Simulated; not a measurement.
# I(V) of Be(0001) + 1 ML C (top) / vacuum / Be(0001)

How does Be(0001) + 1 ML C (top) / vacuum / Be(0001) conduct as the bias rises, and where does the voltage fall?

Method: plane-wave DFT, PBE, PAW files; relaxation of a short slab with its outermost layers held, in the first sound run; inputs show where later runs differ.

### Step 1. The structure

The cell holds 9 atoms: 8 Be and 1 C. Cell: a = 2.287 Å, b = 2.287 Å, c = 32.663 Å, α = 90.0°, β = 90.0°, γ = 120.0°. It derives from Be. Vacuum lies along c.

### Step 2. Relaxation of a short slab

The distances at the junction aren't known in advance. A short slab of four layers a side finds them cheaply; its lowest layers are held, and so are the top ones, which fixes the distance between the electrodes.

Input file input.yaml:

```yaml
crystal:
  lattice:
    - [2.2866, 0.0, 0.0]
    - [-1.1433, 1.9802536883, 0.0]
    - [0.0, 0.0, 32.6632]
  atoms:
    - { symbol: Be, position: [0.3333333333, 0.6666666667, 0.1836929633] }
    - { symbol: Be, position: [0.0, 0.0, 0.238545213] }
    - { symbol: Be, position: [0.3333333333, 0.6666666667, 0.2933974626] }
    - { symbol: Be, position: [0.0, 0.0, 0.3482497122] }
    - { symbol: C, position: [0.0, 0.0, 0.4068263367] }
    - { symbol: Be, position: [0.0, 0.0, 0.5599038061] }
    - { symbol: Be, position: [0.3333333333, 0.6666666667, 0.6147560557] }
    - { symbol: Be, position: [0.0, 0.0, 0.6696083054] }
    - { symbol: Be, position: [0.3333333333, 0.6666666667, 0.724460555] }
kpoints:
  mp_grid: { grid: [13, 13, 1] }
hamiltonian:
  xc: pbe
scf:
  occupations: { method: fermi_dirac, width: 0.1 }
relax:
  f_tol: 0.03
  max_steps: 80
  constraints: [{ sites: [0, 1, 8, 7] }]
output:
  write_potential: true
  write_density: true
  volumetric_format: npy
```

Launch:

```sh
$ dft run input.yaml --threads 8 --pin off --max-ram 14336MiB --backend cpu --events-out ev --progress --plain --runs-dir out
```

Numbers of over 12 decimals in the logs are rounded to 6 here.

The program printed:

```text
Engine: dft, x86_64-unknown-linux-gnu
Pseudopotentials: kind: paw
Pseudopotential: Be, paw, valence charge 2, recommended cutoff 420 eV (normal), Be.paw
Pseudopotential: C, paw, valence charge 4, recommended cutoff 420 eV (normal), C.paw
Functional definition: PBE
  parameter kappa = 0.804
  parameter beta = 0.066725
  exchange = pbe_x(kappa = kappa, mu = beta*pi^2/3)
  correlation = pbe_c(beta = beta)
Crystal: 9 atoms, lattice volume = 147.901 Å³
Basis set: ecut = 420 eV, 2881 PW (Γ), exchange–correlation on 32×32×450 points (8 copies of the dense FFT grid, shifted against one another)
Bands: 19, of which v1, the nominal top of the filled ones, is band 10 counted from 1 (9 counted from 0)
Symmetry: 6 space group operations
Space group: P3m1 (ITA 156), of the structure as read, at distance tolerance 5.3e-5 Å
k-points: 21 of 169 (time reversal used)
Non-local potential: Be, projectors of the file, l = 0: 2, l = 1: 2, l = 2: 1
Non-local potential: C, projectors of the file, l = 0: 2, l = 1: 2, l = 2: 1
PAW form: soft (Blöchl's): semilocal exchange-correlation on the pseudo side does not see the compensation charge
PAW one-centre angular grid: Be, 110 points (default); XC on 64 Gauss nodes
PAW one-centre angular grid: C, 110 points (default); XC on 64 Gauss nodes
Initial density: superposition of atomic densities (neutral atoms: chi_scale 0, normalization atom), corrected by the library's trained network
Initial wavefunctions: pseudopotential atomic-orbital guess
Functional: x = pbe(κ = 0.804, μ = 0.219515), c = pbe(β = 0.066725)
SCF iter   1: F=—  HF=-987.296588 eV  |F-HF|=—  |Δ(HF+E_count)|=         —  Δρ=1.29e-2  dr2=3.37e1  ethr=1.77e-3  ⟨swp⟩=10.3  Hψ=3643  notcnv=0  defer=14
preconditioner: auto → LDOS  [metal: Δε(μ)=0.054 eV  Ē_g=8.304 eV  σ=0.100 eV  W_gap=0.13  n_scr=20 (ndim 8)  ℏωp=13.7 eV  f_vac=0.365  D(μ)=3.22/eV (n_scr^D=20)  β→1.0]
SCF iter   2: F=—  HF=-986.921176 eV  |F-HF|=—  |Δ(HF+E_count)|=   3.75e-1  Δρ=4.81e-3  dr2=2.12e-1  ethr=1.77e-3  ⟨swp⟩=2.2  Hψ=727  notcnv=0  defer=21
SCF iter   3: F=—  HF=-986.909857 eV  |F-HF|=—  |Δ(HF+E_count)|=   1.13e-2  Δρ=1.98e-3  dr2=3.03e-2  ethr=1.06e-3  ⟨swp⟩=2.0  Hψ=667  notcnv=0  defer=29
SCF iter   4: F=—  HF=-986.906850 eV  |F-HF|=—  |Δ(HF+E_count)|=   3.01e-3  Δρ=7.20e-4  dr2=2.13e-3  ethr=1.51e-4  ⟨swp⟩=1.6  Hψ=441  notcnv=0  defer=29
SCF iter   5: F=—  HF=-986.906755 eV  |F-HF|=—  |Δ(HF+E_count)|=   9.54e-5  Δρ=3.10e-4  dr2=3.93e-4  ethr=1.06e-5  ⟨swp⟩=2.1  Hψ=514  notcnv=0  defer=29
SCF iter   6: F=—  HF=-986.906741 eV  |F-HF|=—  |Δ(HF+E_count)|=   1.38e-5  Δρ=9.75e-5  dr2=3.56e-5  ethr=1.96e-6  ⟨swp⟩=2.2  Hψ=551  notcnv=0  defer=29
SCF iter   7: F=-986.906734 eV  HF=-986.906736 eV  |F-HF|=1.99e-6  |Δ(HF+E_count)|=   4.30e-6  Δρ=2.30e-5  dr2=2.61e-6  ethr=1.13e-7  ⟨swp⟩=12.6  Hψ=3051  notcnv=0
SCF 1 converged in 7 iterations: F = -986.906734 eV  dr2 = 2.61e-6
  greatest PAW one-centre occupation: 0.734 electrons in one spin orbital (limit 2), on the C atom at site 4 (counted from 0), in its partial waves of l = 0
relax step   1: F+E_penalty+E_count = -986.90673446 eV  Δ(F+E_penalty+E_count) = +0.000e0 eV  max|allowed force component| = 7.771e-1 eV/Å  Δτ_max = 0.0000 Å  (7 SCF iters, dr2 threshold 2.25e-5 eV, accepted)
Initial density: handed on by an earlier stage of this run
Initial wavefunctions: those handed on with the density
iter 1 solved again at ethr=2.88e-3 eV; its pass at ethr=3.10e-3 eV (dr2=5.76e-1 eV) is discarded
SCF iter   1: F=—  HF=-986.972006 eV  |F-HF|=—  |Δ(HF+E_count)|=         —  Δρ=4.95e-3  dr2=6.36e-1  ethr=2.88e-3  ⟨swp⟩=1.0  Hψ=1886  notcnv=0  defer=37
preconditioner: auto → LDOS  [metal: Δε(μ)=0.056 eV  Ē_g=8.338 eV  σ=0.100 eV  W_gap=0.14  n_scr=20 (ndim 8)  ℏωp=13.7 eV  f_vac=0.363  D(μ)=2.72/eV (n_scr^D=18)  β→1.0]
SCF iter   2: F=—  HF=-986.962043 eV  |F-HF|=—  |Δ(HF+E_count)|=   9.96e-3  Δρ=1.20e-3  dr2=9.85e-3  ethr=2.88e-3  ⟨swp⟩=1.3  Hψ=369  notcnv=0  defer=37
SCF iter   3: F=—  HF=-986.958488 eV  |F-HF|=—  |Δ(HF+E_count)|=   3.56e-3  Δρ=5.45e-4  dr2=1.54e-3  ethr=4.92e-5  ⟨swp⟩=2.1  Hψ=675  notcnv=0  defer=37
SCF iter   4: F=—  HF=-986.958347 eV  |F-HF|=—  |Δ(HF+E_count)|=   1.41e-4  Δρ=1.78e-4  dr2=1.18e-4  ethr=7.71e-6  ⟨swp⟩=1.6  Hψ=430  notcnv=0  defer=37
SCF iter   5: F=-986.958341 eV  HF=-986.958359 eV  |F-HF|=1.83e-5  |Δ(HF+E_count)|=   1.28e-5  Δρ=5.53e-5  dr2=2.17e-5  ethr=1.89e-7  ⟨swp⟩=11.2  Hψ=3261  notcnv=0
SCF 2 converged in 5 iterations: F = -986.958341 eV  dr2 = 2.17e-5
  greatest PAW one-centre occupation: 0.732 electrons in one spin orbital (limit 2), on the C atom at site 4 (counted from 0), in its partial waves of l = 0
relax step   2: F+E_penalty+E_count = -986.95834108 eV  Δ(F+E_penalty+E_count) = -5.161e-2 eV  max|allowed force component| = 4.295e-1 eV/Å  Δτ_max = 0.0869 Å  (5 SCF iters, dr2 threshold 3.77e-5 eV, accepted)
SCF iter   1: F=—  HF=-986.988855 eV  |F-HF|=—  |Δ(HF+E_count)|=         —  Δρ=5.46e-3  dr2=6.92e-1  ethr=3.10e-3  ⟨swp⟩=4.3  Hψ=1323  notcnv=0  defer=35
preconditioner: auto → LDOS  [metal: Δε(μ)=0.145 eV  Ē_g=8.359 eV  σ=0.100 eV  W_gap=0.32  n_scr=20 (ndim 8)  ℏωp=13.7 eV  f_vac=0.362  D(μ)=2.53/eV (n_scr^D=18)  β→1.0]
SCF iter   2: F=—  HF=-986.976166 eV  |F-HF|=—  |Δ(HF+E_count)|=   1.27e-2  Δρ=1.29e-3  dr2=1.90e-2  ethr=3.10e-3  ⟨swp⟩=1.2  Hψ=572  notcnv=0  defer=35
SCF iter   3: F=—  HF=-986.973288 eV  |F-HF|=—  |Δ(HF+E_count)|=   2.88e-3  Δρ=5.82e-4  dr2=1.73e-3  ethr=9.49e-5  ⟨swp⟩=2.0  Hψ=524  notcnv=0  defer=36
SCF iter   4: F=—  HF=-986.973126 eV  |F-HF|=—  |Δ(HF+E_count)|=   1.61e-4  Δρ=1.94e-4  dr2=1.88e-4  ethr=8.65e-6  ⟨swp⟩=1.8  Hψ=497  notcnv=0  defer=36
SCF iter   5: F=—  HF=-986.973128 eV  |F-HF|=—  |Δ(HF+E_count)|=   1.40e-6  Δρ=7.44e-5  dr2=1.72e-5  ethr=9.41e-7  ⟨swp⟩=1.9  Hψ=519  notcnv=0  defer=36
SCF iter   6: F=-986.973126 eV  HF=-986.973128 eV  |F-HF|=1.24e-6  |Δ(HF+E_count)|=   2.57e-7  Δρ=1.77e-5  dr2=1.63e-6  ethr=5.77e-8  ⟨swp⟩=12.5  Hψ=3000  notcnv=0
SCF 3 converged in 6 iterations: F = -986.973126 eV  dr2 = 1.63e-6
  greatest PAW one-centre occupation: 0.730 electrons in one spin orbital (limit 2), on the C atom at site 4 (counted from 0), in its partial waves of l = 0
relax step   3: F+E_penalty+E_count = -986.97312627 eV  Δ(F+E_penalty+E_count) = -1.479e-2 eV  max|allowed force component| = 1.213e-1 eV/Å  Δτ_max = 0.0724 Å  (6 SCF iters, dr2 threshold 1.15e-5 eV, accepted)
[...]
relax step   4: F+E_penalty+E_count = -986.97396911 eV  Δ(F+E_penalty+E_count) = -8.428e-4 eV  max|allowed force component| = 4.107e-3 eV/Å  Δτ_max = 0.0172 Å  (6 SCF iters, dr2 threshold 1.17e-6 eV, accepted)
iter 1 solved again at ethr=3.04e-10 eV; its pass at ethr=3.10e-3 eV (dr2=6.08e-8 eV) is discarded
SCF iter   1: F=—  HF=-986.973919 eV  |F-HF|=—  |Δ(HF+E_count)|=         —  Δρ=4.06e-6  dr2=6.08e-8  ethr=3.04e-10  ⟨swp⟩=2.2  Hψ=1436  notcnv=0  defer=37
preconditioner: auto → LDOS  [metal: Δε(μ)=0.104 eV  Ē_g=8.344 eV  σ=0.100 eV  W_gap=0.24  n_scr=20 (ndim 8)  ℏωp=13.7 eV  f_vac=0.360  D(μ)=2.51/eV (n_scr^D=18)  β→1.0]
SCF iter   2: F=-986.973969 eV  HF=-986.973969 eV  |F-HF|=5.13e-8  |Δ(HF+E_count)|=   5.03e-5  Δρ=3.40e-6  dr2=6.95e-8  ethr=3.04e-10  ⟨swp⟩=11.4  Hψ=2711  notcnv=0
SCF 5 converged in 2 iterations: F = -986.973969 eV  dr2 = 6.95e-8
relax step   5: F+E_penalty+E_count = -986.97396908 eV  Δ(F+E_penalty+E_count) = +3.262e-8 eV  max|allowed force component| = 4.068e-3 eV/Å  Δτ_max = 0.0000 Å  (2 SCF iters, accepted)
NSCF: frozen V_eff on 21 k-points
the band table was solved once a step of the walk had ended and its energy, with any forces and stress, was formed, with the checks that follow a solve (3583 applications of the Hamiltonian). They found nothing against the state; the energy, forces and stress were not computed again (output.eigenvalues in the input reference)
SCF converged after 2 iterations
Free energy (F): -986.973969 eV
Harris-Foulkes:  -986.973969 eV  (|F-HF|=5.13e-8)
Internal energy: -986.891575 eV  (E = F + TS)
E sigma→0 (E₀):  -986.932772 eV
Entropy (-TS):   -0.082394 eV (-9.155 meV/atom)
Fermi energy:    0.963183 eV
--- Per-component energies (eV) ---
  E_band       = -67.767080
  E_kinetic    = 233.170544
  E_local      = -6853.341660  (includes V_loc(G=0)·N_el)
  E_nonlocal   = 64.424452
  E_hartree    = 3359.536475
  E_xc         = -198.386163
  E_vxc        = -215.485354  (∫ρ·V_xc dr)
  E_paw        = -573.770379  (= ΣΔE_a)
  E_vpaw       = -15.595245  (= ΣTr[D̂ρ^β])
  E_aug_tail   = -0.000004  (compensation charges beyond the density's cutoff)
  E_ewald      = 2981.475159
  E_smearing   = -0.082394  (= −TS)
  E_closure    = 0.000000  (closes the sum)
  Σ components = -986.973969   (vs F -986.973969, Δ=0.00e0)
--- Forces (eV/Å), atoms counted from 1 ---
  atom   1  Be    -0.00000000    -0.00000000    -0.19473555
  atom   2  Be     0.00000000     0.00000000     0.20213608
  atom   3  Be    -0.00000000    -0.00000000    -0.00358460
  atom   4  Be     0.00000000     0.00000000     0.00387361
  atom   5  C     -0.00000000     0.00000000    -0.00406823
  atom   6  Be     0.00000000     0.00000000     0.00005851
  atom   7  Be    -0.00000000    -0.00000000    -0.00060017
  atom   8  Be     0.00000000     0.00000000    -0.19337945
  atom   9  Be    -0.00000000    -0.00000000     0.19031365
  max |Σ_I F_I| component: 1.38e-5 eV/Å
--- Band table (eV; the first three rows and the last of 21) ---
  k-point 0: bands = [... 6 lower, -5.5683, -3.6230, -2.2165, -1.5434, -1.0900, 3.6025, 4.5713, 5.7018, ... 5 higher]
  k-point 1: bands = [... 6 lower, -5.3918, -3.4484, -2.0452, -1.3519, -0.8794, 3.6881, 4.6987, 5.8942, ... 5 higher]
  k-point 2: bands = [... 6 lower, -4.8661, -2.9342, -1.5419, -0.7871, -0.2495, 3.9009, 5.0550, 5.7003, ... 5 higher]
  k-point 20: bands = [... 6 lower, 0.0747, 0.8431, 1.0082, 1.3033, 1.4528, 1.5740, 1.6703, 2.0271, ... 5 higher]
--- Relaxed structure (5 steps of the walk, 5 accepted, 0 SCFs on fresh bases) ---
  F+E_penalty+E_count = -986.97396908 eV   max|allowed force component| = 4.068e-3 eV/Å
  atoms:
    - { symbol: Be, position: [0.333333, 0.666667, 0.183693] }
    - { symbol: Be, position: [0.0, -2.375785896462145e-17, 0.238545] }
    - { symbol: Be, position: [0.333333, 0.666667, 0.293911] }
    - { symbol: Be, position: [-5.007330134301828e-19, -2.375785896462145e-17, 0.347776] }
    - { symbol: C, position: [-4.598452260527059e-18, -2.375785896462145e-17, 0.402477] }
    - { symbol: Be, position: [-3.2463819207988176e-18, -2.3757858964621442e-17, 0.556833] }
    - { symbol: Be, position: [0.333333, 0.666667, 0.613446] }
    - { symbol: Be, position: [0.0, -2.375785896462145e-17, 0.669608] }
    - { symbol: Be, position: [0.333333, 0.666667, 0.724461] }
```

The job ended after 2.7 s (8 threads of Intel Xeon Platinum 8488C (Sapphire Rapids), shared host; peak memory 0.56 GiB; 18 s of CPU time).

The steps of the relaxation:

```
step  energy less that of the first step (eV)  largest force component (eV/Å)
   1                                   0.0000                          0.7771
   2                                  -0.0516                          0.4295
   3                                  -0.0664                          0.1213
   4                                  -0.0672                          0.0041
   5                                  -0.0672                          0.0041
```

The run keeps the 6 symmetry operations that it works with, so distortions that break them were not tested.

The atoms that moved most (Å):

```
atom     dx     dy      dz  length
  C5  0.000  0.000  -0.142   0.142
 Be6  0.000  0.000  -0.100   0.100
 Be7  0.000  0.000  -0.043   0.043
 Be3  0.000  0.000   0.017   0.017
 Be4  0.000  0.000  -0.015   0.015
```

Numbers from this step:

* free energy: -986.9740 eV
* energy at zero smearing: -986.9328 eV
* Fermi energy: 0.9632 eV

The largest force component on a free atom ends at 0.0041 eV/Å, under the tolerance of 0.03, after 5 steps.

(Part 1 of 2 ends here.)

[Logs are printed without paths, hosts, clocks, repeated set-up lines and the standing remarks that a program may print on its own settings, such as how far it seeks lower states.]

[Hosts, paths, dates, database ids (printed as entryN), source tags and the programs' standing remarks are cut or masked in the printed files.]
